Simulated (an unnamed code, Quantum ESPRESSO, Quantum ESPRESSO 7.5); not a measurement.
# STM maps of alpha-In2Te3 ferroelectric layer, 1 layer

Aim: filled- and empty-state images of alpha-In2Te3 ferroelectric layer, 1 layer in the Tersoff-Hamann picture.

Program: Quantum ESPRESSO 7.5. Level of theory: plane-wave DFT, PBE, GBRV ultrasoft pseudopotentials (geometry and cross-check by the unnamed code with PAW datasets; geometry under PBE). Results are calculated unless marked as measured.

Report form: the programs' logs are mostly left out.

## (1) The structure

The cell holds 5 atoms: 3 Te and 2 In. Its edges and angles: a = 4.400 Å, b = 4.400 Å, c = 23.352 Å, α = 90.0°, β = 90.0°, γ = 120.0°. Vacuum lies along c.

## (2) Geometry from the unnamed code

The geometry comes first, from a plane-wave PAW code, so that the later runs on this slab share one structure.

The input, input.yaml:

```yaml
crystal:
  lattice:
    - [4.4, 0.0, 0.0]
    - [-2.2, 3.8105117767, 0.0]
    - [0.0, 0.0, 23.3523847121]
  atoms:
    - { symbol: Te, position: [0.0, 0.0, 0.3425774326] }
    - { symbol: In, position: [0.3333333333, 0.6666666667, 0.4042334399] }
    - { symbol: Te, position: [0.3333333333, 0.6666666667, 0.5241355414] }
    - { symbol: In, position: [0.6666666667, 0.3333333333, 0.6038948435] }
    - { symbol: Te, position: [0.0, 0.0, 0.6574225674] }
kpoints:
  mp_grid: { grid: [6, 6, 1] }
hamiltonian:
  xc: pbe
scf:
  occupations: { method: fermi_dirac, width: 0.05 }
  convergence: { dr2_threshold: 1.0e-08 }
relax:
  f_tol: 0.02
output:
  write_potential: true
  write_density: true
  volumetric_format: npy
```

Command:

```bash
> dft run input.yaml --threads 4 --pin off --max-ram 8192MiB --backend cpu --events-out ev --progress --plain --runs-dir out
```

Run time: 11 s. Hardware: 4 threads of Arm Neoverse V2, shared host; peak memory 0.74 GiB.

The steps of the relaxation:

```csv
step,energy less that of the first step (eV),largest force component (eV/Å)
1,0.0000,1.0955
2,-0.0970,0.6284
3,-0.1400,0.0922
4,-0.1408,0.0220
5,-0.1408,0.0043
```

Forces are held to the 6 operations that the run works with; a distortion that breaks them can't arise in this run.

The atoms that moved most (Å):

```csv
atom,dx,dy,dz,length
In4,0.000,0.000,-0.117,0.117
Te5,0.000,0.000,0.103,0.103
Te1,0.000,0.000,0.070,0.070
Te3,0.000,0.000,-0.048,0.048
In2,0.000,0.000,-0.008,0.008
```

The relaxed structure:

```cif
data_structure
_symmetry_space_group_name_H-M 'P 1'
_symmetry_Int_Tables_number 1
_cell_length_a 4.4000
_cell_length_b 4.4000
_cell_length_c 23.3524
_cell_angle_alpha 90.000
_cell_angle_beta 90.000
_cell_angle_gamma 120.000
_cell_volume 391.53
loop_
_atom_site_label
_atom_site_type_symbol
_atom_site_fract_x
_atom_site_fract_y
_atom_site_fract_z
_atom_site_occupancy
Te1 Te 0.00000 0.00000 0.34558 1
In2 In 0.33333 0.66667 0.40387 1
Te3 Te 0.33333 0.66667 0.52210 1
In4 In 0.66667 0.33333 0.59889 1
Te5 Te 0.00000 0.00000 0.66181 1
```

The relaxation lowers the energy by 28 meV an atom.

Numbers from this step:

| Property | Result |
| --- | --- |
| free energy | -32136.9054 eV |
| energy at zero smearing | -32136.9053 eV |
| Fermi energy | 0.7044 eV |
| gap by band count | 0.6404 eV |
| symmetry operations | 6 |

## (3) Self-consistent run

The faces differ, yet the run goes without a dipole correction: the window maps sit close to the surface, but its vacuum levels are no clean work functions.

Level of this step: plane-wave DFT, PBE, GBRV ultrasoft pseudopotentials (Quantum ESPRESSO 7.5).

The input, scf.in:

```
&control
  prefix = 'scf'
  outdir = './out'
  pseudo_dir = './pseudo'
  calculation = 'scf'
  tprnfor = .true.
/
&system
  ibrav = 0
  nat = 5
  ntyp = 2
  ecutwfc = 40
  ecutrho = 200
  occupations = 'smearing'
  smearing = 'gaussian'
  degauss = 0.01
/
&electrons
  conv_thr = 1e-07
  mixing_beta = 0.4
  electron_maxstep = 120
  mixing_mode = 'local-TF'
/
ATOMIC_SPECIES
  Te  127.6000  te_pbe_v1.uspp.F.UPF
  In  114.8180  in_pbe_v1.4.uspp.F.UPF
CELL_PARAMETERS angstrom
  4.40000000002798 0.00000000000000 0.00000000000000
  -2.20000000001399 3.81051177667577 0.00000000000000
  0.00000000000000 0.00000000000000 23.35238471210000
ATOMIC_POSITIONS crystal
  Te  -0.000000000000 -0.000000000000 0.345584891041
  In  0.333333333333 0.666666666667 0.403871888599
  Te  0.333333333333 0.666666666667 0.522100289988
  In  0.666666666667 0.333333333333 0.598893345658
  Te  -0.000000000000 -0.000000000000 0.661813409514
K_POINTS automatic
  6 6 1 0 0 0
```

Command:

```bash
> OMP_NUM_THREADS=1 mpirun -n 4 pw.x -nk 2 -in scf.in > scf.out
```

This step gave:

```
free energy  : -4715.0128 eV
Fermi energy : -0.0244 eV
```

Routines nest. By routine:

```csv
routine,calls
PWSCF,1
electrons,1
c_bands,16
cegterg,64
h_psi,256
fftw,9718
vloc_psi,256
sum_band,16
mix_rho,16
newd,17
ffts,1878
calbec,336
v_of_rho,17
init_run,1
```

## (4) Potential by pp.x

The electrostatic potential (plot_num = 11) is written and averaged over planes.

The input, pot.in:

```
&inputpp
  prefix = 'scf'
  outdir = './out'
  filplot = 'pot.dat'
  plot_num = 11
/
```

Command:

```bash
> OMP_NUM_THREADS=1 mpirun -n 4 pp.x -in pot.in > pot.out
```

This step gave:

| Property | Result |
| --- | --- |
| slope of the potential above | -0.06127 eV/Å |
| upper vacuum line continued to the top atoms, over the Fermi level | 5.248 eV |
| slope of the potential below | -0.06144 eV/Å |
| lower vacuum line continued to the bottom atoms, over the Fermi level | 4.268 eV |

Electrostatic potential energy of an electron; zero at the Fermi level, which the smearing puts inside the gap. Table of potential energy, planar mean by z:

```csv
z (Å),"potential energy, planar mean (eV)"
0,4.76
1,4.70
2,4.64
3,4.58
4,4.52
5,4.45
6,4.25
7,2.12
8,14.1
9,-7.14
10,-3.56
11,2.51
12,14.6
13,0.255
14,-7.70
15,7.22
16,7.44
17,4.52
18,5.05
19,5.03
20,4.97
21,4.91
22,4.85
23,4.79
```

The vacuum slopes by 61 meV/Å, alike on both sides: the field of the images of an uncorrected polar slab, so these levels are no clean work functions.

## (5) Non-self-consistent run on a denser mesh

An energy window needs more k-points and empty bands than the ground state, and tightly converged tails in the vacuum.

nscf.in, as its differences from the input of step 3:

```diff
@@ -1,7 +1,6 @@
 &control
-  prefix = 'scf'
+  prefix = 'nscf'
   outdir = './out'
   pseudo_dir = './pseudo'
-  calculation = 'scf'
-  tprnfor = .true.
+  calculation = 'nscf'
 /
@@ -16,5 +15,6 @@
   degauss = 0.01
+  nbnd = 31
 /
 &electrons
-  conv_thr = 1e-07
+  conv_thr = 1e-09
   mixing_beta = 0.4
@@ -22,2 +22,3 @@
   mixing_mode = 'local-TF'
+  diago_full_acc = .true.
 /
@@ -37,2 +38,2 @@
 K_POINTS automatic
-  6 6 1 0 0 0
+  18 18 1 0 0 0
```

Command:

```bash
> cp -r out/scf.save out/nscf.save
> cp out/scf.xml out/nscf.xml
> OMP_NUM_THREADS=1 mpirun -n 4 pw.x -nk 1 -in nscf.in > nscf.out
```

Read from the output:

| Quantity | Value |
| --- | --- |
| Fermi energy | -0.0151 eV |

Routines nest. By routine:

```csv
routine,calls
PWSCF,1
electrons,1
c_bands,1
cegterg,124
h_psi,2353
vloc_psi,2353
fftw,74744
h_psi:calbec,2353
calbec,2353
add_vuspsi,2353
s_psi,2353
cdiaghg,2229
g_psi,2192
init_run,1
```

## (6) States from -1 to 0 eV

plot_num = 10 sums |ψ|² between emin and emax. In the Tersoff-Hamann picture the current is taken as proportional to this sum, best at low bias; filled states show at negative sample bias.

The input, ildos0.in:

```
&inputpp
  prefix = 'nscf'
  outdir = './out'
  filplot = 'ildos0.dat'
  plot_num = 10
  emin = -1.0151
  emax = -0.0151
/
```

Command:

```bash
> OMP_NUM_THREADS=1 mpirun -n 4 pp.x -in ildos0.in > ildos0.out
```

Numbers from this step:

| Item | Value |
| --- | --- |
| corrugation, -1 to 0 eV, current set at 2.5 Å | 1.108 Å |
| corrugation, -1 to 0 eV, current set at 3.5 Å | 0.6428 Å |
| decay constant κ of the states from -1 to 0 eV (the density falls as exp(−2κz)) | 1.327 Å⁻¹ |

Window -1 to 0 eV. Table of planar mean of the window's density by height over the top atom:

```csv
height over the top atom (Å),planar mean of the window's density (e/Å³)
1.50,0.00657
1.70,0.00410
1.90,0.00251
2.10,0.00151
2.30,9.1e-4
2.50,5.4e-4
2.70,3.2e-4
2.90,1.9e-4
3.10,1.1e-4
3.30,6.6e-5
3.50,3.9e-5
3.70,2.3e-5
3.90,1.3e-5
4.10,7.7e-6
4.30,4.5e-6
4.50,2.6e-6
4.70,1.5e-6
4.90,8.8e-7
```

Density over a1 and a2. Window -1 to 0 eV about the Fermi level; constant height, 2.5 Å over the top atom.

Values in units of 1e-3 e/Å³, 12 rows by 16 columns, each cell a mean:
```
1.5 1.4 1.1 0.9 0.6 0.4 0.3 0.2 0.2 0.3 0.5 0.7 1.0 1.2 1.5 1.6
1.3 1.1 0.8 0.6 0.4 0.3 0.2 0.2 0.3 0.4 0.6 0.8 1.0 1.2 1.3 1.4
0.9 0.7 0.5 0.4 0.3 0.2 0.2 0.2 0.3 0.4 0.6 0.7 0.9 1.0 1.1 1.0
0.6 0.4 0.3 0.2 0.2 0.2 0.2 0.2 0.3 0.4 0.5 0.6 0.7 0.7 0.7 0.7
0.3 0.3 0.2 0.2 0.2 0.2 0.2 0.2 0.3 0.3 0.4 0.4 0.5 0.5 0.4 0.4
0.2 0.2 0.2 0.2 0.2 0.2 0.2 0.2 0.2 0.3 0.3 0.3 0.3 0.3 0.3 0.3
0.3 0.3 0.3 0.3 0.3 0.3 0.3 0.3 0.2 0.2 0.2 0.2 0.2 0.2 0.2 0.2
0.4 0.5 0.5 0.5 0.5 0.4 0.4 0.3 0.2 0.2 0.2 0.2 0.2 0.2 0.3 0.4
0.7 0.8 0.8 0.8 0.7 0.6 0.4 0.3 0.2 0.2 0.2 0.2 0.2 0.3 0.5 0.6
1.1 1.2 1.1 1.0 0.8 0.6 0.5 0.3 0.2 0.2 0.2 0.3 0.4 0.5 0.7 0.9
1.4 1.4 1.3 1.1 0.9 0.6 0.4 0.3 0.2 0.2 0.3 0.4 0.6 0.8 1.1 1.3
1.6 1.5 1.3 1.1 0.8 0.5 0.4 0.3 0.2 0.3 0.4 0.6 0.8 1.1 1.4 1.5
```
Columns: a1 from 0 to 0.975; rows upwards: a2 from 0 to 0.975.

Tip height over the top atom over a1 and a2. Window -1 to 0 eV about the Fermi level; constant current, set by the mean density at 2.5 Å.

Values in Å, 12 rows by 16 columns, each cell a mean:
```
2.86 2.82 2.76 2.67 2.53 2.38 2.20 2.08 2.12 2.28 2.46 2.60 2.72 2.79 2.84 2.86
2.79 2.74 2.65 2.54 2.38 2.21 2.04 2.03 2.17 2.35 2.51 2.63 2.73 2.79 2.82 2.82
2.68 2.61 2.49 2.35 2.17 1.99 1.90 2.00 2.20 2.36 2.51 2.61 2.69 2.73 2.74 2.73
2.50 2.40 2.26 2.10 1.92 1.80 1.84 2.00 2.18 2.33 2.46 2.54 2.59 2.62 2.61 2.57
2.28 2.17 2.05 1.93 1.85 1.83 1.90 2.01 2.14 2.25 2.35 2.41 2.44 2.45 2.42 2.36
2.10 2.07 2.05 2.05 2.04 2.04 2.04 2.05 2.09 2.14 2.19 2.22 2.23 2.22 2.19 2.14
2.18 2.23 2.28 2.30 2.29 2.26 2.20 2.14 2.07 2.02 1.99 1.98 1.99 2.01 2.05 2.11
2.40 2.46 2.50 2.50 2.47 2.42 2.33 2.22 2.07 1.93 1.83 1.83 1.92 2.05 2.19 2.31
2.60 2.64 2.66 2.64 2.59 2.52 2.40 2.26 2.08 1.91 1.84 1.93 2.11 2.28 2.42 2.53
2.75 2.77 2.76 2.73 2.66 2.57 2.43 2.27 2.08 1.96 2.00 2.17 2.35 2.50 2.62 2.70
2.83 2.84 2.81 2.76 2.67 2.56 2.40 2.23 2.07 2.05 2.20 2.37 2.53 2.65 2.75 2.80
2.87 2.86 2.81 2.74 2.63 2.50 2.32 2.16 2.08 2.17 2.35 2.51 2.65 2.75 2.82 2.86
```
Columns: a1 from 0 to 0.975; rows upwards: a2 from 0 to 0.975.

Density over a1 and a2. Window -1 to 0 eV about the Fermi level; constant height, 3.5 Å over the top atom.

Ten even steps from '0' (1.81 × 1e-5 e/Å³) to '9' (8.80 × 1e-5 e/Å³), each cell a mean:
```
999876543221100011123445778999
988765433211000011223456778999
877654332110000011233456778888
765543221100000011233456677777
554332110000000011233455666666
443221100000000011223444555554
322111000000000111223334444443
211100000000000011122233333322
111000000000000011111222222211
100000000000000001111111111111
000000000000000000000000000000
011111111110100000000000000000
111112222111110000000000000001
222222222221111000000000000111
333344333322111000000000001122
444455444332211000000000011233
556666554432211000000001122344
677776655432211000000011234456
788887665432211000001122345667
899887665432211000011223456778
999887655432110000112234567889
999887654322110001122345678899
```
Columns: a1 from 0 to 0.975; rows upwards: a2 from 0 to 0.975.

Tip height over the top atom over a1 and a2. Window -1 to 0 eV about the Fermi level; constant current, set by the mean density at 3.5 Å.

Values in Å, 12 rows by 16 columns, each cell a mean:
```
3.77 3.74 3.69 3.63 3.54 3.44 3.34 3.29 3.31 3.39 3.49 3.58 3.66 3.72 3.76 3.77
3.72 3.68 3.62 3.54 3.44 3.35 3.27 3.26 3.33 3.42 3.52 3.60 3.67 3.71 3.74 3.74
3.64 3.59 3.51 3.43 3.32 3.25 3.21 3.25 3.34 3.43 3.52 3.59 3.65 3.67 3.68 3.67
3.52 3.46 3.38 3.30 3.21 3.17 3.19 3.24 3.34 3.41 3.49 3.54 3.57 3.59 3.59 3.56
3.38 3.33 3.27 3.23 3.19 3.19 3.21 3.25 3.31 3.37 3.42 3.46 3.47 3.48 3.46 3.43
3.30 3.28 3.27 3.27 3.26 3.27 3.26 3.28 3.30 3.32 3.33 3.35 3.35 3.35 3.33 3.32
3.34 3.36 3.38 3.40 3.39 3.38 3.35 3.32 3.28 3.26 3.24 3.24 3.24 3.25 3.27 3.30
3.45 3.49 3.51 3.51 3.49 3.46 3.41 3.35 3.27 3.22 3.18 3.17 3.21 3.26 3.34 3.40
3.59 3.61 3.62 3.61 3.58 3.53 3.45 3.37 3.27 3.21 3.18 3.22 3.29 3.38 3.47 3.53
3.69 3.70 3.69 3.67 3.62 3.56 3.47 3.38 3.28 3.23 3.25 3.32 3.42 3.51 3.59 3.65
3.75 3.75 3.73 3.69 3.63 3.55 3.45 3.36 3.28 3.27 3.34 3.44 3.53 3.62 3.69 3.73
3.78 3.77 3.73 3.68 3.60 3.52 3.41 3.33 3.29 3.33 3.42 3.52 3.62 3.68 3.74 3.77
```
Columns: a1 from 0 to 0.975; rows upwards: a2 from 0 to 0.975.

Density of the states in the window in the ca plane at fractional y = 0.667, with atoms of In and Te within 0.2 Å of it.

Ten steps, logarithmic in the rise over the least value, from '0' (0.00 Å⁻³) to '9' (0.11 Å⁻³), each cell a mean:
```
00000000000000000122222100123456654335677776
00000000000000000122322100012344443245778876
00000000000000000122222100123455553245778876
00000000000000000112221100134577775434677766
00000000000000000011110011245789987533455655
00000000000000000001100111246799998532334443
00000000000000000000001233235678877421112222
00000000000000000000000255123369974210001111
00000000000000000000001344234568876310011222
00000000000000000000000111245799997531233333
00000000000000000011110011245799997533445554
00000000000000000112211001235678876434566665
```
Columns run along c (16.0 Å, from fractional 0.03 to 0.72 of the cell), rows up along a (4.4 Å). Atoms in or near the plane, at fractional coordinates: In at (0.40, 0.33), Te at (0.52, 0.33).

Shared out to the nearest atoms, the density of the states in the window has 89 % on Te; its largest share on one atom is 45 % (Te3), and it takes 2 of the 5 atoms to pass 80 %.

[end of part 1 of 3]

[Logs are printed without paths, hosts, clocks, repeated set-up lines and the standing remarks that a program may print on its own settings, such as how far it seeks lower states.]

[Hosts, paths, dates, database ids (printed as entryN), source tags and the programs' standing remarks are cut or masked in the printed files.]

[Maps of the electrostatic potential energy from the unnamed code leave out the sawtooth potential of an applied field or a dipole correction, so their vacuum need not be flat; planar profiles and work functions include it.]
